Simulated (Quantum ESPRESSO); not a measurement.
# FePt (Tetraferroplatinum): parallel and opposed starts

Does FePt (Tetraferroplatinum) prefer parallel or opposed moments?

Method: PBEsol; plane waves with GBRV 1.5 PBEsol potentials, no spin-orbit coupling, in Quantum ESPRESSO 7.5.

## 1. The starting structure

It takes space group P4/mmm (No. 123, tetragonal). The conventional cell has a = 2.724 Å, b = 2.724 Å, c = 3.720 Å, α = 90.00°, β = 90.00°, γ = 90.00°. Nearest to Fe lie 8 Pt at 2.68 Å and 4 Fe at 2.72 Å. Pt has 8 Fe at 2.68 Å and 4 Pt at 2.72 Å nearest. Farther neighbours are not listed.

The cell comes from the Crystallography Open Database.

## 2. Run 1 (ferro +)

The signs are those of the starting moments on the seeded atoms, the atoms that are given a moment.

pw.in

```
&CONTROL
  calculation = 'scf'
  prefix = 'pwscf'
  outdir = './tmp'
  pseudo_dir = './pseudo'
  disk_io = 'nowf'
/
&SYSTEM
  ibrav = 0
  celldm(1) = 8
  nat = 2
  ntyp = 2
  ecutwfc = 40
  ecutrho = 280
  nbnd = 24
  occupations = 'smearing'
  smearing = 'fd'
  degauss = 0.00734986
  nspin = 2
  starting_magnetization(1) = 0.175
  starting_magnetization(2) = 0
/
&ELECTRONS
  conv_thr = 4d-09
  electron_maxstep = 150
  mixing_beta = 0.3
/
ATOMIC_SPECIES
Fe     55.8450 fe_pbesol_v1.5.uspp.F.UPF
Pt    195.0840 pt_pbesol_v1.4.uspp.F.UPF
CELL_PARAMETERS alat
   0.6433336375523    0.0000000000000    0.0000000000000
   0.0000000000000    0.6433336375523    0.0000000000000
   0.0000000000000    0.0000000000000    0.8787226479510
ATOMIC_POSITIONS crystal
Fe      0.0000000000    0.0000000000    0.0000000000
Pt      0.5000000000    0.5000000000    0.5000000000
K_POINTS automatic
12 12 10 0 0 0
```

The run is started by

```console
OMP_NUM_THREADS=1 mpirun -n 4 pw.x -nk 4 -in pw.in > pw.out
```

The program printed:

```text
Program PWSCF v.7.5 starts

     Message from routine setup:
     using ibrav=0 with symmetry is DISCOURAGED, use correct ibrav instead

     K-points division:     npool     =       4
     Subspace diagonalization in iterative solution of the eigenvalue problem:

     G-vector sticks info
     --------------------
     sticks:   dense  smooth     PW     G-vecs:    dense   smooth      PW
     Sum         593     341    109                14725     6385    1205

     Using Slab Decomposition

     bravais-lattice index     =            0
     lattice parameter (alat)  =       8.0000  a.u.
     unit-cell volume          =     186.2063 (a.u.)^3
     number of atoms/cell      =            2
     number of atomic types    =            2
     number of electrons       =        32.00
     number of Kohn-Sham states=           24
     kinetic-energy cutoff     =      40.0000  Ry
     charge density cutoff     =     280.0000  Ry
     scf convergence threshold =      4.0E-09
     mixing beta               =       0.3000
     number of iterations used =            8  plain     mixing
     Exchange-correlation= SLA  PW   PSX  PSC
                           (   1   4  10   8   0   0   0)

     celldm(1)=   8.000000  celldm(2)=   0.000000  celldm(3)=   0.000000
     celldm(4)=   0.000000  celldm(5)=   0.000000  celldm(6)=   0.000000

     crystal axes: (cart. coord. in units of alat)
               a(1) = (   0.643334   0.000000   0.000000 )
               a(2) = (   0.000000   0.643334   0.000000 )
               a(3) = (   0.000000   0.000000   0.878723 )

     reciprocal axes: (cart. coord. in units 2 pi/alat)
               b(1) = (  1.554403  0.000000  0.000000 )
               b(2) = (  0.000000  1.554403  0.000000 )
               b(3) = (  0.000000  0.000000  1.138016 )

     PseudoPot. # 1 for Fe read from file:
     fe_pbesol_v1.5.uspp.F.UPF
     Pseudo is Ultrasoft + core correction, Zval = 16.0
     Generated by new atomic code, or converted to UPF format
     Using radial grid of  861 points,  6 beta functions with:
                l(1) =   0
                l(2) =   0
                l(3) =   1
                l(4) =   1
                l(5) =   2
                l(6) =   2
     Q(r) pseudized with  8 coefficients,  rinner =    1.000   1.000   1.000
                                                       1.000   1.000

     PseudoPot. # 2 for Pt read from file:
     pt_pbesol_v1.4.uspp.F.UPF
     Pseudo is Ultrasoft + core correction, Zval = 16.0
     Generated by new atomic code, or converted to UPF format
     Using radial grid of  985 points,  6 beta functions with:
                l(1) =   0
                l(2) =   0
                l(3) =   1
                l(4) =   1
                l(5) =   2
                l(6) =   2
     Q(r) pseudized with  8 coefficients,  rinner =    1.300   1.300   1.300
                                                       1.300   1.300

     atomic species   valence    mass     pseudopotential
     Fe               16.00    55.84500     Fe( 1.00)
     Pt               16.00   195.08400     Pt( 1.00)

     Starting magnetic structure
     atomic species   magnetization
     Fe              0.175
     Pt              0.000

     16 Sym. Ops., with inversion, found

   Cartesian axes

     site n.     atom                  positions (alat units)
         1        Fe     tau(   1) = (   0.0000000   0.0000000   0.0000000  )
         2        Pt     tau(   2) = (   0.3216668   0.3216668   0.4393613  )

     number of k points=   168  Fermi-Dirac smearing, width (Ry)=  0.0073

     Number of k-points >= 100: set verbosity='high' to print them.

     Dense  grid:    14725 G-vectors     FFT dimensions: (  27,  27,  40)

     Smooth grid:     6385 G-vectors     FFT dimensions: (  24,  24,  30)

     Check: negative core charge=   -0.000027
     Generating pointlists ...
     new r_m :   0.2609 (alat units)  2.0870 (a.u.) for type    1
     new r_m :   0.2609 (alat units)  2.0870 (a.u.) for type    2

     Initial potential from superposition of free atoms

     starting charge      30.5000, renormalised to      32.0000

     negative rho (up, down):  9.791E-02 9.798E-02
     Starting wfcs are   25 randomized atomic wfcs

     Self-consistent Calculation

     iteration #  1     ecut=    40.00 Ry     beta= 0.30
     Davidson diagonalization with overlap
     ethr =  1.00E-02,  avg # of iterations =  4.3

     negative rho (up, down):  9.069E-02 9.071E-02

     total energy              =    -458.27013588 Ry
     estimated scf accuracy    <       8.22317121 Ry

     total magnetization       =     0.75 Bohr mag/cell
     absolute magnetization    =     0.94 Bohr mag/cell

     iteration #  2     ecut=    40.00 Ry     beta= 0.30
     Davidson diagonalization with overlap
     ethr =  1.00E-02,  avg # of iterations =  2.1

     negative rho (up, down):  9.139E-02 9.138E-02

     total energy              =    -459.71322247 Ry
     estimated scf accuracy    <      14.13869988 Ry

     total magnetization       =     0.78 Bohr mag/cell
     absolute magnetization    =     0.86 Bohr mag/cell

     iteration #  3     ecut=    40.00 Ry     beta= 0.30
     Davidson diagonalization with overlap
     ethr =  1.00E-02,  avg # of iterations =  2.0

     negative rho (up, down):  9.095E-02 9.012E-02

     total energy              =    -460.72653145 Ry
     estimated scf accuracy    <       0.27811466 Ry

     total magnetization       =     2.91 Bohr mag/cell
     absolute magnetization    =     2.95 Bohr mag/cell

     [... further iterations left out ...]

     iteration # 11     ecut=    40.00 Ry     beta= 0.30
     Davidson diagonalization with overlap
     ethr =  1.52E-09,  avg # of iterations =  4.1

     negative rho (up, down):  9.057E-02 8.666E-02

     total energy              =    -460.78254209 Ry
     estimated scf accuracy    <       0.00000672 Ry

     total magnetization       =     3.34 Bohr mag/cell
     absolute magnetization    =     3.50 Bohr mag/cell

     iteration # 12     ecut=    40.00 Ry     beta= 0.30
     Davidson diagonalization with overlap
     ethr =  1.52E-09,  avg # of iterations =  2.1

     negative rho (up, down):  9.058E-02 8.665E-02

     total energy              =    -460.78254289 Ry
     estimated scf accuracy    <       0.00000013 Ry

     total magnetization       =     3.34 Bohr mag/cell
     absolute magnetization    =     3.49 Bohr mag/cell

     iteration # 13     ecut=    40.00 Ry     beta= 0.30
     Davidson diagonalization with overlap
     ethr =  4.15E-10,  avg # of iterations =  1.5

     negative rho (up, down):  9.058E-02 8.665E-02

     total energy              =    -460.78254295 Ry
     estimated scf accuracy    <       0.00000003 Ry

     total magnetization       =     3.34 Bohr mag/cell
     absolute magnetization    =     3.50 Bohr mag/cell

     iteration # 14     ecut=    40.00 Ry     beta= 0.30
     Davidson diagonalization with overlap
     ethr =  9.80E-11,  avg # of iterations =  1.2

     negative rho (up, down):  9.058E-02 8.665E-02

     Magnetic moment per site  (integrated on atomic sphere of radius R)
     atom   1 (R=0.261)  charge= 14.7153  magn=  2.9981
     atom   2 (R=0.261)  charge= 13.7918  magn=  0.3907

     End of self-consistent calculation

     Number of k-points >= 100: set verbosity='high' to print the bands.

     the Fermi energy is    19.8335 ev

!    total energy              =    -460.78254296 Ry
     estimated scf accuracy    <          9.6E-10 Ry
     smearing contrib. (-TS)   =      -0.00351253 Ry
     internal energy E=F+TS    =    -460.77903044 Ry

     The total energy is F=E-TS. E is the sum of the following terms:
     one-electron contribution =    -144.08195755 Ry
     hartree contribution      =      95.20340559 Ry
     xc contribution           =     -85.62706725 Ry
     ewald contribution        =    -326.27341122 Ry

     total magnetization       =     3.34 Bohr mag/cell
     absolute magnetization    =     3.50 Bohr mag/cell

     convergence has been achieved in  14 iterations

=------------------------------------------------------------------------------=
   JOB DONE.
=------------------------------------------------------------------------------=
```

It took 28 s on 4 MPI ranks of Arm Neoverse V2, shared host; peak memory 0.35 GiB.

Spin moment in the atom's sphere by atom:

| atom | spin moment in the atom's sphere (μB) |
| --- | --- |
| Fe1 | 3.00 |
| Pt2 | 0.39 |

Read from the output:

```
smearing term TS       : 0.04779 eV
magnetization          : 3.338 μB
absolute magnetization : 3.496 μB
final state            : ferromagnetic
```

## 3. Run 2, typed as antiferro q=(0,1/2,1/2) +−

The cell is doubled to 4 atoms to hold this order. The wavevector q is in fractions of the reciprocal vectors of the crystal's primitive cell, as the cells of these inputs are built from it; moments change sign between cells as cos(2π q·R).

pw.in

```
&CONTROL
  calculation = 'scf'
  prefix = 'pwscf'
  outdir = './tmp'
  pseudo_dir = './pseudo'
  disk_io = 'nowf'
/
&SYSTEM
  ibrav = 0
  celldm(1) = 8
  nat = 4
  ntyp = 3
  ecutwfc = 40
  ecutrho = 280
  nbnd = 42
  occupations = 'smearing'
  smearing = 'fd'
  degauss = 0.00734986
  nspin = 2
  starting_magnetization(1) = 0.175
  starting_magnetization(2) = -0.175
  starting_magnetization(3) = 0
/
&ELECTRONS
  conv_thr = 8d-09
  electron_maxstep = 150
  mixing_beta = 0.3
/
ATOMIC_SPECIES
Fe1    55.8450 fe_pbesol_v1.5.uspp.F.UPF
Fe2    55.8450 fe_pbesol_v1.5.uspp.F.UPF
Pt    195.0840 pt_pbesol_v1.4.uspp.F.UPF
CELL_PARAMETERS alat
   0.6433336375523    0.0000000000000    0.0000000000000
   0.0000000000000    1.2866672751046    0.0000000000000
   0.0000000000000    0.6433336375523    0.8787226479510
ATOMIC_POSITIONS crystal
Fe1     0.0000000000    0.0000000000    0.0000000000
Fe2     0.0000000000    0.5000000000    0.0000000000
Pt      0.5000000000    0.0000000000    0.5000000000
Pt      0.5000000000    0.5000000000    0.5000000000
K_POINTS automatic
12 9 9 0 0 0
```

The program printed:

```text
[banner, memory and clock lines left out]
Program PWSCF v.7.5 starts

     Message from routine setup:
     using ibrav=0 with symmetry is DISCOURAGED, use correct ibrav instead

     bravais-lattice index     =            0
     lattice parameter (alat)  =       8.0000  a.u.
     unit-cell volume          =     372.4125 (a.u.)^3
     number of atoms/cell      =            4
     number of atomic types    =            3
     number of electrons       =        64.00
     number of Kohn-Sham states=           42
     kinetic-energy cutoff     =      40.0000  Ry
     charge density cutoff     =     280.0000  Ry
     scf convergence threshold =      8.0E-09
     mixing beta               =       0.3000
     number of iterations used =            8  plain     mixing
     Exchange-correlation= SLA  PW   PSX  PSC
                           (   1   4  10   8   0   0   0)

     celldm(1)=   8.000000  celldm(2)=   0.000000  celldm(3)=   0.000000
     celldm(4)=   0.000000  celldm(5)=   0.000000  celldm(6)=   0.000000

     crystal axes: (cart. coord. in units of alat)
               a(1) = (   0.643334   0.000000   0.000000 )
               a(2) = (   0.000000   1.286667   0.000000 )
               a(3) = (   0.000000   0.643334   0.878723 )

     reciprocal axes: (cart. coord. in units 2 pi/alat)
               b(1) = (  1.554403  0.000000  0.000000 )
               b(2) = (  0.000000  0.777202 -0.569008 )
               b(3) = (  0.000000  0.000000  1.138016 )

     PseudoPot. # 1 for Fe read from file:
     fe_pbesol_v1.5.uspp.F.UPF
     Pseudo is Ultrasoft + core correction, Zval = 16.0

     PseudoPot. # 2 for Fe read from file:
     fe_pbesol_v1.5.uspp.F.UPF
     Pseudo is Ultrasoft + core correction, Zval = 16.0

     PseudoPot. # 3 for Pt read from file:
     pt_pbesol_v1.4.uspp.F.UPF
     Pseudo is Ultrasoft + core correction, Zval = 16.0

     atomic species   valence    mass     pseudopotential
     Fe1              16.00    55.84500     Fe( 1.00)
     Fe2              16.00    55.84500     Fe( 1.00)
     Pt               16.00   195.08400     Pt( 1.00)

     Starting magnetic structure
     atomic species   magnetization
     Fe1             0.175
     Fe2            -0.175
     Pt              0.000

      8 Sym. Ops., with inversion, found

   Cartesian axes

     site n.     atom                  positions (alat units)
         1        Fe1    tau(   1) = (   0.0000000   0.0000000   0.0000000  )
         2        Fe2    tau(   2) = (   0.0000000   0.6433336   0.0000000  )
         3        Pt     tau(   3) = (   0.3216668   0.3216668   0.4393613  )
         4        Pt     tau(   4) = (   0.3216668   0.9650005   0.4393613  )

     number of k points=   175  Fermi-Dirac smearing, width (Ry)=  0.0073

     Number of k-points >= 100: set verbosity='high' to print them.

     Dense  grid:    29461 G-vectors     FFT dimensions: (  27,  60,  48)

     Smooth grid:    12749 G-vectors     FFT dimensions: (  24,  45,  36)

     Check: negative core charge=   -0.000028
     Generating pointlists ...
     new r_m :   0.2609 (alat units)  2.0870 (a.u.) for type    1
     new r_m :   0.2609 (alat units)  2.0870 (a.u.) for type    2
     new r_m :   0.2609 (alat units)  2.0870 (a.u.) for type    3

     Initial potential from superposition of free atoms

     starting charge      61.0000, renormalised to      64.0000

     negative rho (up, down):  1.923E-01 1.923E-01
     Starting wfcs are   50 randomized atomic wfcs

     Self-consistent Calculation

     iteration #  1     ecut=    40.00 Ry     beta= 0.30
     Davidson diagonalization with overlap
     ethr =  1.00E-02,  avg # of iterations =  2.2

     negative rho (up, down):  1.782E-01 1.782E-01

     total energy              =    -916.23382664 Ry
     estimated scf accuracy    <      17.07151923 Ry

     total magnetization       =     0.00 Bohr mag/cell
     absolute magnetization    =     1.74 Bohr mag/cell

     iteration #  2     ecut=    40.00 Ry     beta= 0.30
     Davidson diagonalization with overlap
     ethr =  1.00E-02,  avg # of iterations =  3.0

     negative rho (up, down):  1.796E-01 1.796E-01

     total energy              =    -919.51262326 Ry
     estimated scf accuracy    <      29.53110472 Ry

     total magnetization       =     0.00 Bohr mag/cell
     absolute magnetization    =     1.70 Bohr mag/cell

     [... further iterations left out ...]

     iteration # 17     ecut=    40.00 Ry     beta= 0.30
     Davidson diagonalization with overlap
     ethr =  5.14E-11,  avg # of iterations =  1.9

     negative rho (up, down):  1.744E-01 1.744E-01

     total energy              =    -921.53767402 Ry
     estimated scf accuracy    <       0.00000002 Ry

     total magnetization       =    -0.00 Bohr mag/cell
     absolute magnetization    =     6.24 Bohr mag/cell

     iteration # 18     ecut=    40.00 Ry     beta= 0.30
     Davidson diagonalization with overlap
     ethr =  2.79E-11,  avg # of iterations =  1.7

     negative rho (up, down):  1.744E-01 1.744E-01

     Magnetic moment per site  (integrated on atomic sphere of radius R)
     atom   1 (R=0.261)  charge= 14.7125  magn=  2.9713
     atom   2 (R=0.261)  charge= 14.7125  magn= -2.9713
     atom   3 (R=0.261)  charge= 13.7888  magn=  0.0000
     atom   4 (R=0.261)  charge= 13.7888  magn=  0.0000

     End of self-consistent calculation

     Number of k-points >= 100: set verbosity='high' to print the bands.

     the Fermi energy is    19.9549 ev

!    total energy              =    -921.53767403 Ry
     estimated scf accuracy    <          9.7E-10 Ry
     smearing contrib. (-TS)   =      -0.01144803 Ry
     internal energy E=F+TS    =    -921.52622600 Ry

     The total energy is F=E-TS. E is the sum of the following terms:
     one-electron contribution =    -288.04311010 Ry
     hartree contribution      =     190.28346593 Ry
     xc contribution           =    -171.21975939 Ry
     ewald contribution        =    -652.54682244 Ry

     total magnetization       =     0.00 Bohr mag/cell
     absolute magnetization    =     6.24 Bohr mag/cell

     convergence has been achieved in  18 iterations
```

The job ended after 2.6 min (4 MPI ranks; peak memory 0.71 GiB; 10 min of CPU time).

Spin moment in the atom's sphere by atom:

| atom | spin moment in the atom's sphere (μB) |
| --- | --- |
| Fe1 | 2.97 |
| Fe2 | -2.97 |
| Pt3 | 0.00 |
| Pt4 | 0.00 |

Numbers from this step:

* smearing term TS: 0.1558 eV
* magnetization: 0 μB
* absolute magnetization: 6.236 μB
* final state: antiferromagnetic

[end of part 1 of 2]

[Logs and program files are shortened in this print: banners, set-up blocks, solver, clock and traceback lines can be left out without a mark of their own.]

[Logs are printed without paths, hosts, clocks, repeated set-up lines and the standing remarks that a program may print on its own settings, such as how far it seeks lower states.]

[Hosts, paths, dates, database ids (printed as entryN), source tags and the programs' standing remarks are cut or masked in the printed files.]

[Where a cell is said to come from a database of computed structures, the database is the Materials Project.]
